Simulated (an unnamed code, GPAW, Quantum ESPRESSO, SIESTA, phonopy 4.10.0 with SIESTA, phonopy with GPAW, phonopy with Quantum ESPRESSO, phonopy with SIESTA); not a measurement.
# HfO2 (P-3m1): zone-centre modes from displaced atoms, part 2 of 2

Wanted: relaxed cell and Γ modes of HfO2 (P-3m1), from more than one program.

Quantum ESPRESSO 7.5; DFT LDA, plane waves, GBRV ultrasoft pseudopotentials (first level; the others are named where they enter).

So far, highest optical zone-centre mode (no LO-TO term) (cm⁻¹): step 5 (from forces to phonons, Quantum ESPRESSO LDA (own cell)) 566; step 8 (force constants by phonopy, GPAW LDA (own cell)) 567.

**11. Displaced cells, SIESTA LDA DZP**

Input file forces.py:

```python
import os
import numpy as np
from ase.io import read, write
from ase.units import Rydberg
from ase.calculators.siesta import Siesta
from ase.calculators.siesta.parameters import Species
from glob import glob

def calculator(label):
    return Siesta(label='siesta', directory=label, command='mpirun -n 2 siesta < PREFIX.fdf > PREFIX.out', xc='PW92', basis_set='DZP',
                  energy_shift=0.002 * Rydberg, mesh_cutoff=800 * Rydberg, spin='non-polarized', pseudo_path=os.path.abspath('pseudo'), symlink_pseudos=True,
                  species=[Species(symbol=e, basis_set='DZP', pseudopotential=e + '.psml') for e in ['Hf', 'O']],
                  fdf_arguments={'kgrid.MonkhorstPack': ['9 0 0 0.0', '0 9 0 0.0', '0 0 1 0.0'], 'SCF.DM.Tolerance': 1e-6, 'MaxSCFIterations': 200, 'SCF.MustConverge': True,
                                 'ElectronicTemperature': '0.01 eV', 'SCF.Mixer.Weight': 0.2, 'SCF.Mixer.History': 8, 'Diag.ParallelOverK': True,
                                 'Grid.CellSampling': ['0.5 0.5 0.0', '0.5 0.0 0.5', '0.0 0.5 0.5']})

forces = []
for name in sorted(glob('POSCAR-*')):
    atoms = read(name, format='vasp')
    atoms.calc = calculator(name.replace('POSCAR', 'disp'))
    forces.append(atoms.get_forces())
    print(name, 'energy', round(atoms.get_potential_energy(), 6), 'eV  largest force', round(float(abs(forces[-1]).max()), 5), 'eV/A', flush=True)
np.save('forces.npy', np.array(forces))
```

Input file POSCAR:

```
Hf O 
 1.0000000000000000
     3.1922634500165796    0.0000000000000000    0.0000000000000000
    -1.5961317000082902    2.7645812577206703    0.0000000000000000
     0.0000000000000000    0.0000000000000000   20.0000000000000000
 Hf  O  
   1   2
Direct
  0.0000000000000000  0.0000000000000000  0.5000000000000000
  0.3333333333333333  0.6666666666666665  0.5483287000000000
  0.6666666666666666  0.3333333333333333  0.4516713000000001
```

Input file displace.py:

```python
import phonopy
from phonopy.interface.calculator import read_crystal_structure, write_supercells_with_displacements

cell, info = read_crystal_structure('POSCAR', interface_mode='vasp')
ph = phonopy.Phonopy(cell, supercell_matrix=[1, 1, 1], primitive_matrix='P')
ph.generate_displacements(distance=0.01)
write_supercells_with_displacements('vasp', ph.supercell, ph.supercells_with_displacements)
ph.save('phonopy_disp.yaml')
print(len(ph.supercells_with_displacements), 'displaced supercells of', len(ph.supercell), 'atoms')
```

Launch:

```
python displace.py
python forces.py
```

Numbers from this step:

```
net force left over, by displaced cell : 2.10e-4, 3.00e-4, 4.30e-4 eV/Å
```

The largest force components lie between 0.17 and 0.30 eV/Å.

**12. From forces to phonons, SIESTA LDA DZP**

Input file phonons.py:

```python
import numpy as np
import phonopy

ph = phonopy.load('phonopy_disp.yaml', produce_fc=False, is_nac=False)
f = np.load('forces.npy')
ph.forces = f - f.mean(axis=1, keepdims=True)
ph.produce_force_constants()
ph.symmetrize_force_constants()
ph.run_qpoints([[0, 0, 0]])
print('THz', np.round(ph.qpoints.frequencies[0], 3))
ph.set_irreps([0, 0, 0], degeneracy_tolerance=0.05)
ph.show_irreps()
```

Launch:

```
python phonons.py
```

Numbers from this step:

```
highest optical zone-centre mode (no LO-TO term) : 572.5 cm⁻¹
lowest optical zone-centre mode                  : 298.9 cm⁻¹
```

No LO-TO term; unit eigenvectors of the mass-weighted matrix. Modes at Γ, with each element's share of the kinetic energy:

| mode | frequency (cm⁻¹) | Hf % | O % |
| --- | --- | --- | --- |
| 1 | 0.0 | 85 | 15 |
| 2 | 0.0 | 85 | 15 |
| 3 | 0.0 | 85 | 15 |
| 4 | 298.9 | 15 | 85 |
| 5 | 298.9 | 15 | 85 |
| 6 | 549.6 | 0 | 100 |
| 7 | 549.6 | 0 | 100 |
| 8 | 549.6 | 15 | 85 |
| 9 | 572.5 | 0 | 100 |

The highest optical mode goes from 566 cm⁻¹ in the first level to 572 cm⁻¹ in the same cell.

**13. Side by side: Quantum ESPRESSO LDA GBRV ultrasoft 45 (own cell) and SIESTA LDA DZP**

Modes are paired by rank here, not by symmetry.

Worked out from the results:

* root-mean-square difference: 8 cm⁻¹
* largest difference: 10.26 cm⁻¹

Mode numbers are those of the first run; the acoustic modes at Γ are left out. Frequencies side by side, by row:

| q (reciprocal lattice) | mode | Quantum ESPRESSO LDA GBRV ultrasoft 45 (own cell) (cm⁻¹) | SIESTA LDA DZP (cm⁻¹) |
| --- | --- | --- | --- |
| 0 0 0 | 4 | 308.3 | 298.9 |
| 0 0 0 | 5 | 308.3 | 298.9 |
| 0 0 0 | 6 | 539.3 | 549.6 |
| 0 0 0 | 7 | 544.2 | 549.6 |
| 0 0 0 | 8 | 544.2 | 549.6 |
| 0 0 0 | 9 | 565.6 | 572.5 |

The largest difference on the solved modes is 10.3 cm⁻¹, 1.8 % of the first level's highest frequency, between 539 and 550 cm⁻¹ as paired by rank.

**14. All levels side by side**

Results are set side by side.

Optical modes at the zone centre, no LO-TO term. Levels:

| level | volume (Å³/atom) | highest (cm⁻¹) | median (cm⁻¹) | lowest optical (cm⁻¹) | imaginary modes |
| --- | --- | --- | --- | --- | --- |
| Quantum ESPRESSO LDA GBRV ultrasoft 45 (own cell) | 58.84 | 565.6 | 541.8 | 308.3 | 0 |
| GPAW LDA 650 (own cell) | 58.94 | 567.4 | 541.5 | 305.1 | 0 |
| SIESTA LDA DZP | 58.84 | 572.5 | 549.6 | 298.9 | 0 |

The highest mode spans 565.6 to 572.5 cm⁻¹ over the rows.

**15. Summary of results**

```
space group after relaxation                                                       : P-3m1
highest and lowest optical mode, Quantum ESPRESSO LDA GBRV ultrasoft 45 (own cell) : 566 and 308 cm⁻¹
highest and lowest optical mode, GPAW LDA 650 (own cell)                           : 567 and 305 cm⁻¹
highest and lowest optical mode, SIESTA LDA DZP                                    : 572 and 299 cm⁻¹
highest optical zone-centre mode (no LO-TO term) (first level)                     : 565.6 cm⁻¹
```

In words: With Quantum ESPRESSO LDA the optical modes of HfO2 at the zone centre run from 308 to 566 cm⁻¹, so it is stable at Γ. In the first level's cell, SIESTA LDA DZP misses Quantum ESPRESSO LDA GBRV ultrasoft 45 by 1.4 % of its highest frequency (root mean square). Each in its own relaxed cell, GPAW LDA 650 misses Quantum ESPRESSO LDA GBRV ultrasoft 45 by 0.39 % of its highest frequency (root mean square). GPAW LDA 650 (own cell) and SIESTA LDA DZP stand 1.2 % apart by the same measure. Where modes are paired by rank, a crossing of modes can hide larger changes than these shares show. No row of the table has an imaginary mode at the zone centre; other wavevectors were not solved. These are harmonic frequencies at zero temperature: anharmonic shifts and linewidths and thermal expansion are left out. Spin-orbit coupling is left out, which can matter for the heavy elements here. The sheet is repeated along c with vacuum between and no cut of the Coulomb interaction. The unnamed code's run uses PAW files made for PBE under another functional. The sheet was typed on a prototype.

[Host names and launcher messages were left out of these logs when they were recorded.]

[Logs are printed without paths, hosts, clocks, repeated set-up lines and the standing remarks that a program may print on its own settings, such as how far it seeks lower states.]

[Hosts, paths, dates, database ids (printed as entryN), source tags and the programs' standing remarks are cut or masked in the printed files.]
